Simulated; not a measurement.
# Spin valve Pt(100) / 4 Fe(100) / 1 Pt(100) / 4 Fe(100) / Pt(100) and its spacer series

How do magnetoresistance and coupling change with the spacer in Pt(100) / 4 Fe(100) / 1 Pt(100) / 4 Fe(100) / Pt(100)?

Main program and level: unnamed code; plane-wave DFT, PBE, PAW files, collinear spin; ballistic transport by layer matching (Landauer), zero bias; PAW set soft_1.

Most raw output is cut from this account.

In doubt: warnings of the run leave room for a lower electronic state (steps 2, 6, 7), so energies may not be the lowest and differences between runs may mislead.

## 1. Starting point

The cell holds 18 atoms: 10 Pt and 8 Fe. Cell: a = 2.773 Å, b = 2.773 Å, c = 31.860 Å, α = 90.0°, β = 90.0°, γ = 90.0°. It derives from Pt and Fe. Regions: lead, 9 atoms (9 Pt); films, 9 atoms (8 Fe and 1 Pt). The structure is stacked along c, and the current runs across the ab planes.

## 2. Parallel, 1-layer spacer

Two magnetic films with parallel starting moments sit in the lead. A narrow smearing and a dense mesh are used since the coupling energy is a small difference of large numbers. Energies from -0.27 to 0.27 eV in steps of 0.036 eV cover the slope of the Fermi function at 300 K, so the program can form a conductance.

Input file input.yaml:

```yaml
crystal:
  lattice:
    - [2.7731313745, 0.0, 0.0]
    - [0.0, 2.7731313745, 0.0]
    - [0.0, 0.0, 31.8600959416]
  atoms:
    - { symbol: Pt, position: [0.0, 0.0, 0.0307736048] }
    - { symbol: Pt, position: [0.5, 0.5, 0.0923208143] }
    - { symbol: Pt, position: [0.0, 0.0, 0.1538680238] }
    - { symbol: Pt, position: [0.5, 0.5, 0.2154152333] }
    - { symbol: Fe, position: [0.0, 0.0, 0.2702218321], spin: 3.0 }
    - { symbol: Fe, position: [0.5, 0.5, 0.3182878202], spin: 3.0 }
    - { symbol: Fe, position: [0.0, 0.0, 0.3663538083], spin: 3.0 }
    - { symbol: Fe, position: [0.5, 0.5, 0.4144197964], spin: 3.0 }
    - { symbol: Pt, position: [0.0, 0.0, 0.4692263952] }
    - { symbol: Fe, position: [0.5, 0.5, 0.5240329941], spin: 3.0 }
    - { symbol: Fe, position: [0.0, 0.0, 0.5720989822], spin: 3.0 }
    - { symbol: Fe, position: [0.5, 0.5, 0.6201649703], spin: 3.0 }
    - { symbol: Fe, position: [0.0, 0.0, 0.6682309584], spin: 3.0 }
    - { symbol: Pt, position: [0.5, 0.5, 0.7230375572] }
    - { symbol: Pt, position: [0.0, 0.0, 0.7845847667] }
    - { symbol: Pt, position: [0.5, 0.5, 0.8461319762] }
    - { symbol: Pt, position: [0.0, 0.0, 0.9076791857] }
    - { symbol: Pt, position: [0.5, 0.5, 0.9692263952] }
magnetization:
  spin_polarized: true
kpoints:
  mp_grid: { grid: [15, 15, 1] }
hamiltonian:
  xc: pbe
  pseudopotentials: { kind: paw, paw: { folder: soft_1 } }
scf:
  occupations: { method: fermi_dirac, width: 0.05 }
output:
  transmission:
    leads: [[0, 1]]
    kmesh: [22, 22]
    e_range: [-0.27, 0.27]
    de: 0.036
  write_potential: true
  write_density: true
  volumetric_format: npy
```

The run is started by

```
$ dft run input.yaml --threads 8 --pin off --max-ram 15360MiB --backend cpu --events-out ev --progress --plain --runs-dir out
```

Wall time 4.3 min (8 threads of Intel Xeon at 2.70GHz, shared host); peak memory 3.6 GiB.

Numbers from this step:

| Property | Result |
| --- | --- |
| free energy | -161091.4529 eV |
| energy at zero smearing | -161091.3586 eV |
| Fermi energy | 21.32 eV |
| magnetization | 22.17 μB |
| absolute magnetization | 23.19 μB |
| cell area | 7.690 Å² |
| step of the lead's potential | 6.8 meV |
| ballistic conductance of the lead | 2.07e15 S/m² |
| estimated errors of the lead's conductance | 0, 7.4, 3.1 % (band edges, k-mesh, distance from neutral) |
| lead conductance per cell | 2.055 G₀ |
| conductance of the junction | 4.82e14 S/m² |
| junction conductance per cell | 0.4779 G₀ |
| estimated errors of the junction's conductance | 0.7, 1.2, 6.4, 8.3, 0.2 % (energy step, band edges, k-mesh, leads' steps, distance from neutral) |
| area resistance that the stack adds (contact term taken off, spin by spin) | 1.456 fΩ m² |

Per spin. Table of transmission, zone mean by energy, zero at the Fermi level:

```tsv
energy (eV)	T up	T down
-0.270	1.14	0.140
-0.234	1.04	0.111
-0.198	0.980	0.105
-0.162	0.901	0.143
-0.126	0.836	0.155
-0.090	0.792	0.211
-0.054	0.740	0.210
-0.018	0.722	0.227
0.018	0.698	0.288
0.054	0.670	0.239
0.090	0.670	0.237
0.126	0.672	0.240
0.162	0.663	0.260
0.198	0.662	0.217
0.234	0.687	0.257
0.270	0.687	0.218
```

Per spin. The open channels, zone mean by energy, zero at the Fermi level:

```tsv
energy (eV)	lead up	lead down
-0.270	2.43	2.43
-0.234	2.47	2.40
-0.198	2.47	2.47
-0.162	2.49	2.49
-0.126	2.36	2.36
-0.090	2.30	2.28
-0.054	2.32	2.36
-0.018	2.21	2.21
0.018	1.97	1.97
0.054	1.84	1.84
0.090	1.68	1.68
0.126	1.54	1.53
0.162	1.46	1.42
0.198	1.29	1.31
0.234	1.29	1.26
0.270	1.23	1.23
```

Transmission over k1 and k2. At -0.0180 eV from the Fermi level (the log's summary may quote the solved energy on the other side of it), spin up.

Values, 12 rows by 16 columns, each cell a mean:
```
0.67 0.71 0.67 0.36 0.19 0.01 0.03 0.38 0.55 0.26 0.02 0.02 0.30 0.38 0.75 0.61
0.53 0.56 1.08 1.06 0.95 0.91 0.90 0.96 0.98 0.93 0.91 0.91 0.98 1.10 0.94 0.52
0.01 0.36 0.96 1.04 1.02 1.00 0.99 1.00 1.00 0.99 0.99 1.01 1.03 1.04 0.85 0.20
0.00 0.02 0.82 1.00 1.00 0.99 0.99 0.99 0.99 0.99 0.99 0.99 1.00 1.00 0.55 0.02
0.02 0.08 0.82 0.99 0.99 1.00 0.99 0.95 0.92 0.96 0.99 0.99 0.99 0.99 0.58 0.08
0.07 0.60 0.97 1.00 1.00 0.99 0.95 0.78 0.70 0.84 0.96 0.99 1.00 0.99 0.94 0.43
0.04 0.33 0.90 0.99 1.00 0.99 0.97 0.90 0.80 0.92 0.98 1.00 0.99 0.99 0.76 0.24
0.01 0.01 0.82 1.00 0.99 0.99 1.00 0.98 0.97 0.99 1.00 0.99 0.99 1.00 0.54 0.02
0.01 0.17 0.87 1.02 1.02 1.00 0.99 1.00 0.99 1.00 0.99 1.00 1.02 1.01 0.68 0.09
0.20 0.45 1.05 1.08 1.02 1.00 0.99 0.99 0.99 0.99 0.99 1.00 1.03 1.11 0.92 0.33
0.46 0.83 0.88 0.79 0.58 0.37 0.37 0.72 0.86 0.59 0.37 0.38 0.71 0.76 1.00 0.61
1.46 0.53 0.67 0.04 0.01 0.01 0.03 0.08 0.13 0.06 0.02 0.00 0.01 0.21 0.50 0.85
```
Columns: k1 (b1) from -0.5 to 0.455; rows upwards: k2 (b2) from -0.5 to 0.455.

Open channels over k1 and k2. At -0.0180 eV from the Fermi level (the log's summary may quote the solved energy on the other side of it), spin up.

Ten even steps from '0' (0.00) to '9' (4.00):
```
5207799995999599997702
0052775000999000577250
5725555222777222555527
9775555522777225555577
9975555552777255555579
9955555555575555555559
9902555555555555555209
9902255555555555552209
5502225555555555522205
5997775555575555577799
5997777555797555777799
5997775555575555577799
5502225555555555522205
9902255555555555552209
9902555555555555555209
9955555555575555555559
9975555552777255555579
9775555522777225555577
5725555222777222555527
0052775000999000577250
5207799995999599997702
9505999995555599999505
```
Columns: k1 (b1) from -0.5 to 0.455; rows upwards: k2 (b2) from -0.5 to 0.455.

The lead's potential steps by 6.8 meV from period to period, small in itself. The program estimates the junction's conductance to 6.4 % from the k-mesh, 0.2 % from the leads' distance from neutral and 8.3 % from their steps.

By hand: 1/G − 1/G_lead = 1/0.4815 − 1/2.071 = 1.59 fΩ m² with G in 10¹⁵ S/m²; the program, which takes the two spins apart, gives 1.46.

## 3. Antiparallel, 1-layer spacer, alignment antiparallel

The second film's moments are reversed.

Changes to input.yaml since step 2:

```diff
@@ -15,6 +15,6 @@
     - { symbol: Pt, position: [0.0, 0.0, 0.4692263952] }
-    - { symbol: Fe, position: [0.5, 0.5, 0.5240329941], spin: 3.0 }
-    - { symbol: Fe, position: [0.0, 0.0, 0.5720989822], spin: 3.0 }
-    - { symbol: Fe, position: [0.5, 0.5, 0.6201649703], spin: 3.0 }
-    - { symbol: Fe, position: [0.0, 0.0, 0.6682309584], spin: 3.0 }
+    - { symbol: Fe, position: [0.5, 0.5, 0.5240329941], spin: -3.0 }
+    - { symbol: Fe, position: [0.0, 0.0, 0.5720989822], spin: -3.0 }
+    - { symbol: Fe, position: [0.5, 0.5, 0.6201649703], spin: -3.0 }
+    - { symbol: Fe, position: [0.0, 0.0, 0.6682309584], spin: -3.0 }
     - { symbol: Pt, position: [0.5, 0.5, 0.7230375572] }
@@ -42 +42,2 @@
   volumetric_format: npy
+  elf: true
```

Wall time 5.2 min (8 threads); peak memory 3.8 GiB; 32 min of CPU time.

This step gave:

* free energy: -161091.4889 eV
* energy at zero smearing: -161091.3994 eV
* Fermi energy: 21.31 eV
* absolute magnetization: 22.74 μB
* step of the lead's potential: 7.1 meV
* estimated errors of the lead's conductance: 0, 7.4, 2.9 % (band edges, k-mesh, distance from neutral)
* lead conductance per cell: 2.057 G₀
* conductance of the junction: 2.58e14 S/m²
* junction conductance per cell: 0.2561 G₀
* estimated errors of the junction's conductance: 0.2, 0.1, 9.7, 10.4, 0.8 % (energy step, band edges, k-mesh, leads' steps, distance from neutral)
* area resistance that the stack adds (contact term taken off, spin by spin): 3.393 fΩ m²

Per spin. Table of transmission, zone mean by energy, zero at the Fermi level:

```tsv
energy (eV)	T up	T down
-0.270	0.181	0.181
-0.234	0.209	0.210
-0.198	0.204	0.204
-0.162	0.225	0.224
-0.126	0.243	0.244
-0.090	0.234	0.234
-0.054	0.246	0.251
-0.018	0.253	0.253
0.018	0.249	0.249
0.054	0.267	0.267
0.090	0.281	0.281
0.126	0.276	0.276
0.162	0.257	0.257
0.198	0.238	0.238
0.234	0.231	0.231
0.270	0.229	0.229
```

Transmission over k1 and k2. At -0.0180 eV from the Fermi level (the log's summary may quote the solved energy on the other side of it), spin up.

Ten even steps from '0' (0.000) to '9' (0.985):
```
4100000000000000000001
0020200000404000002020
0001111111000111111100
0021122323202323221120
0001234550303055432100
0001246788202887642100
0001357978808879753100
0001258798757897852100
0001308885404588803100
0040232874000478232040
0000000050000050000000
0040232874000478232040
0001308885404588803100
0001258798757897852100
0001357978808879753100
0001246788202887642100
0001234550303055432100
0021122323202323221120
0001111111000111111100
0020200000404000002020
4100000000000000000001
3400000000000000000004
```
Columns: k1 (b1) from -0.5 to 0.455; rows upwards: k2 (b2) from -0.5 to 0.455.

Transmission over k1 and k2. At -0.0180 eV from the Fermi level (the log's summary may quote the solved energy on the other side of it), spin down.

Ten even steps from '_' (0.000) to '@' (0.985):
```
==..______________________________________..
____::__::__________==__==__________::__::__
______..............______..............____
____::....::::--::--::__::--::--::::....::__
______..::--==++++__--__--__++++==--::..____
______..::==**##%%%%::__::%%%%##**==::..____
______..--++##@@##%%%%__%%%%##@@##++--..____
______..::++%%##@@%%##++##%%@@##%%++::..____
______..--__%%%%%%++==__==++%%%%%%__--..____
____==__::--::%%##==______==##%%::--::__==__
________________++__________++______________
____==__::--::%%##==______==##%%::--::__==__
______..--__%%%%%%++==__==++%%%%%%__--..____
______..::++%%##@@%%##++##%%@@##%%++::..____
______..--++##@@##%%%%__%%%%##@@##++--..____
______..::==**##%%%%::__::%%%%##**==::..____
______..::--==++++__--__--__++++==--::..____
____::....::::--::--::__::--::--::::....::__
______..............______..............____
____::__::__________==__==__________::__::__
==..______________________________________..
--==______________________________________==
```
Columns: k1 (b1) from -0.5 to 0.455; rows upwards: k2 (b2) from -0.5 to 0.455.

Spin density in the ca plane at fractional y = 0.000, with atoms of Pt and Fe within 0.2 Å of it.

Ten even steps from '0' (0.0 e/Å³) to '9' (4.9 e/Å³), each cell a mean:
```
00000000000000000000001662000003730000000000
00000000000000000000000110000000100000000000
00000000000000000000000000000000000000000000
00000000000000000000000000000000000000000000
00000000000000000000000000000000000000000000
00000000000000000000000000000000000000000000
00000000000000000000001341000002420000000000
00000000000000000000002893000015951000000000
```
Columns run along c (16.0 Å, from fractional 0.00 to 0.50 of the cell), rows up along a (2.8 Å). Atoms in or near the plane, at fractional coordinates: Pt at (0.03, 0.00), Pt at (0.15, 0.00), Fe at (0.27, 0.00), Fe at (0.37, 0.00), Pt at (0.47, 0.00).

ELF in the ca plane at fractional y = 0.000, with atoms of Pt and Fe within 0.2 Å of it. It is the smooth field of the valence electrons, not physical close to the nuclei.

Ten even steps from '0' (0.12) to '9' (0.88), each cell a mean:
```
10000158510310377301223555532210277301311586
11111023212321122112222345422221122112321232
11122100123332100123222222222223100123332100
11222211243223322343112222221124322332234311
11222100133233210233122222222123210133233100
11111011112331111112222344322222111112321111
10010046411320255201222455532210255202311364
10000169720210399401223566532210399401201697
```
Columns run along c (16.0 Å, from fractional 0.19 to 0.69 of the cell), rows up along a (2.8 Å). Atoms in or near the plane, at fractional coordinates: Fe at (0.27, 0.00), Fe at (0.37, 0.00), Pt at (0.47, 0.00), Fe at (0.57, 0.00), Fe at (0.67, 0.00).

Electrostatic potential energy in the ca plane at fractional y = 0.000, with atoms of Pt and Fe within 0.2 Å of it. With pseudopotentials it is smooth inside the atoms' cores, unlike the true potential.

Ten even steps from '0' (-39 eV) to '9' (24 eV), each cell a mean:
```
99999510159997300379996100069998300279995101
99999843479999633689998411489999633589998434
99999987899999988999999876899999988899999878
99999999999999999999999999999999999999999999
99999999999999999999999988999999999999999999
99999865689999755799999633689999855799998656
99999621269998411489997200179998411379996212
99999400048997200279996000059997200169995100
```
Columns run along c (16.0 Å, from fractional 0.19 to 0.69 of the cell; values clipped at the 3rd and 97th percentile), rows up along a (2.8 Å). Atoms in or near the plane, at fractional coordinates: Fe at (0.27, 0.00), Fe at (0.37, 0.00), Pt at (0.47, 0.00), Fe at (0.57, 0.00), Fe at (0.67, 0.00).

The conductance of the junction is 2.6e14 S/m², 46 % under the 4.8e14 S/m² of the last finished run.

## 4. Magnetoresistance, 1-layer spacer

This step: plane-wave DFT, PBE, PAW files, collinear spin; ballistic transport by layer matching (Landauer), zero bias; (parallel - antiparallel) / antiparallel conductance; PAW set soft_1.

This step gave:

* parallel: 4.82e14
* antiparallel: 2.58e14
* magnetoresistance: 86.59 %

Parallel films pass 0.482 and antiparallel ones 0.258×10¹⁵ S/m², a magnetoresistance of 87 %: one spin passes both films easily only when they are parallel.

## 5. Coupling energy, 1-layer spacer

This step: plane-wave DFT, PBE, PAW files, collinear spin; ballistic transport by layer matching (Landauer), zero bias; (E parallel - E antiparallel) / 2A, printed in mJ/m^2; PAW set soft_1.

This step gave:

| Item | Value |
| --- | --- |
| E parallel less E antiparallel | 0.04080 eV |
| coupling of the two films | 42.50 mJ/m² |

The antiparallel state lies lower, by 41 meV per cell.

## 6. Parallel, 2-layer spacer, spacer layers 2

The spacer grows to 2 layers, parallel moments first.

This step: plane-wave DFT, PBE, PAW files, collinear spin; ballistic transport by layer matching (Landauer), zero bias; PAW set soft_1.

System of this step: Pt(100) / 4 Fe(100) / 2 Pt(100) / 4 Fe(100) / Pt(100). The cell holds 18 atoms: 10 Pt and 8 Fe. Its edges and angles: a = 2.773 Å, b = 2.773 Å, c = 31.860 Å, α = 90.0°, β = 90.0°, γ = 90.0°. It derives from Pt and Fe. Regions: lead, 8 atoms (8 Pt); films, 10 atoms (8 Fe and 2 Pt). The structure is stacked along c, and the current runs across the ab planes.

Changes to input.yaml since step 3:

```diff
@@ -15,7 +15,7 @@
     - { symbol: Pt, position: [0.0, 0.0, 0.4692263952] }
-    - { symbol: Fe, position: [0.5, 0.5, 0.5240329941], spin: -3.0 }
-    - { symbol: Fe, position: [0.0, 0.0, 0.5720989822], spin: -3.0 }
-    - { symbol: Fe, position: [0.5, 0.5, 0.6201649703], spin: -3.0 }
-    - { symbol: Fe, position: [0.0, 0.0, 0.6682309584], spin: -3.0 }
-    - { symbol: Pt, position: [0.5, 0.5, 0.7230375572] }
+    - { symbol: Pt, position: [0.5, 0.5, 0.5307736048] }
+    - { symbol: Fe, position: [0.0, 0.0, 0.5855802036], spin: 3.0 }
+    - { symbol: Fe, position: [0.5, 0.5, 0.6336461917], spin: 3.0 }
+    - { symbol: Fe, position: [0.0, 0.0, 0.6817121798], spin: 3.0 }
+    - { symbol: Fe, position: [0.5, 0.5, 0.7297781679], spin: 3.0 }
     - { symbol: Pt, position: [0.0, 0.0, 0.7845847667] }
@@ -42,2 +42 @@
   volumetric_format: npy
-  elf: true
```

Run time: 4 min. Hardware: 8 threads; peak memory 3.6 GiB; 24 min of CPU time.

This step gave:

- free energy: -161091.6407 eV
- energy at zero smearing: -161091.5537 eV
- Fermi energy: 21.30 eV
- magnetization: 22.41 μB
- absolute magnetization: 23.41 μB
- step of the lead's potential: 18 meV
- estimated errors of the lead's conductance: 0, 7.5, 3.3 % (band edges, k-mesh, distance from neutral)
- lead conductance per cell: 2.050 G₀
- conductance of the junction: 4.45e14 S/m²
- junction conductance per cell: 0.4421 G₀
- estimated errors of the junction's conductance: 0, 0.1, 7.9, 859.6, 1.6 % (energy step, band edges, k-mesh, leads' steps, distance from neutral)
- area resistance that the stack adds (contact term taken off, spin by spin): 1.531 fΩ m²

Per spin. The transmission, zone mean by energy, zero at the Fermi level:

```tsv
energy (eV)	T up	T down
-0.270	1.16	0.166
-0.234	1.08	0.201
-0.198	1.06	0.199
-0.162	1.04	0.211
-0.126	0.966	0.189
-0.090	0.817	0.173
-0.054	0.766	0.151
-0.018	0.738	0.150
0.018	0.699	0.157
0.054	0.667	0.171
0.090	0.664	0.176
0.126	0.651	0.189
0.162	0.643	0.220
0.198	0.649	0.231
0.234	0.667	0.204
0.270	0.667	0.213
```

The conductance of the junction is 4.5e14 S/m², 1.7 times the 2.6e14 S/m² of the last finished run. The estimate from the leads' steps, 860 %, is larger still.

## 7. Antiparallel, 2-layer spacer, spacer layers 2, alignment antiparallel

Changes to input.yaml since step 6:

```diff
@@ -16,6 +16,6 @@
     - { symbol: Pt, position: [0.5, 0.5, 0.5307736048] }
-    - { symbol: Fe, position: [0.0, 0.0, 0.5855802036], spin: 3.0 }
-    - { symbol: Fe, position: [0.5, 0.5, 0.6336461917], spin: 3.0 }
-    - { symbol: Fe, position: [0.0, 0.0, 0.6817121798], spin: 3.0 }
-    - { symbol: Fe, position: [0.5, 0.5, 0.7297781679], spin: 3.0 }
+    - { symbol: Fe, position: [0.0, 0.0, 0.5855802036], spin: -3.0 }
+    - { symbol: Fe, position: [0.5, 0.5, 0.6336461917], spin: -3.0 }
+    - { symbol: Fe, position: [0.0, 0.0, 0.6817121798], spin: -3.0 }
+    - { symbol: Fe, position: [0.5, 0.5, 0.7297781679], spin: -3.0 }
     - { symbol: Pt, position: [0.0, 0.0, 0.7845847667] }
```

Elapsed: 5.2 min, on 8 threads; peak memory 3.8 GiB; 33 min of CPU time.

Numbers from this step:

```
free energy                                                                : -161091.6434 eV
energy at zero smearing                                                    : -161091.5558 eV
absolute magnetization                                                     : 23.18 μB
step of the lead's potential                                               : 17.1 meV
estimated errors of the lead's conductance                                 : 0, 7.4, 3.1 % (band edges, k-mesh, distance from neutral)
lead conductance per cell                                                  : 2.055 G₀
conductance of the junction                                                : 2.61e14 S/m²
junction conductance per cell                                              : 0.2589 G₀
estimated errors of the junction's conductance                             : 1.1, 0.1, 8.4, 21, 1.5 % (energy step, band edges, k-mesh, leads' steps, distance from neutral)
area resistance that the stack adds (contact term taken off, spin by spin) : 3.351 fΩ m²
```

Per spin. Transmission, zone mean against energy, zero at the Fermi level:

```tsv
energy (eV)	T up	T down
-0.270	0.162	0.162
-0.234	0.191	0.191
-0.198	0.189	0.189
-0.162	0.181	0.181
-0.126	0.191	0.192
-0.090	0.226	0.227
-0.054	0.249	0.254
-0.018	0.258	0.258
0.018	0.269	0.269
0.054	0.273	0.273
0.090	0.277	0.277
0.126	0.264	0.264
0.162	0.253	0.252
0.198	0.230	0.230
0.234	0.226	0.226
0.270	0.231	0.231
```

The conductance of the junction is 2.6e14 S/m², 41 % under the 4.5e14 S/m² of the last finished run.

## 8. Magnetoresistance, 2-layer spacer

This step: plane-wave DFT, PBE, PAW files, collinear spin; ballistic transport by layer matching (Landauer), zero bias; (parallel - antiparallel) / antiparallel conductance; PAW set soft_1.

This step gave:

* parallel: 4.45e14
* antiparallel: 2.61e14
* magnetoresistance: 70.75 %

Parallel films pass 0.445 and antiparallel ones 0.261×10¹⁵ S/m², a magnetoresistance of 71 %: one spin passes both films easily only when they are parallel.

## 9. Coupling energy, 2-layer spacer

This step: plane-wave DFT, PBE, PAW files, collinear spin; ballistic transport by layer matching (Landauer), zero bias; (E parallel - E antiparallel) / 2A, printed in mJ/m^2; PAW set soft_1.

This step gave:

```
E parallel less E antiparallel : 0.002089 eV
coupling of the two films      : 2.176 mJ/m²
```

The antiparallel state lies lower, by 2.1 meV per cell.

(Part 1 of 2 ends here.)

[Logs are printed without paths, hosts, clocks, repeated set-up lines and the standing remarks that a program may print on its own settings, such as how far it seeks lower states.]

[Hosts, paths, dates, database ids (printed as entryN), source tags and the programs' standing remarks are cut or masked in the printed files.]
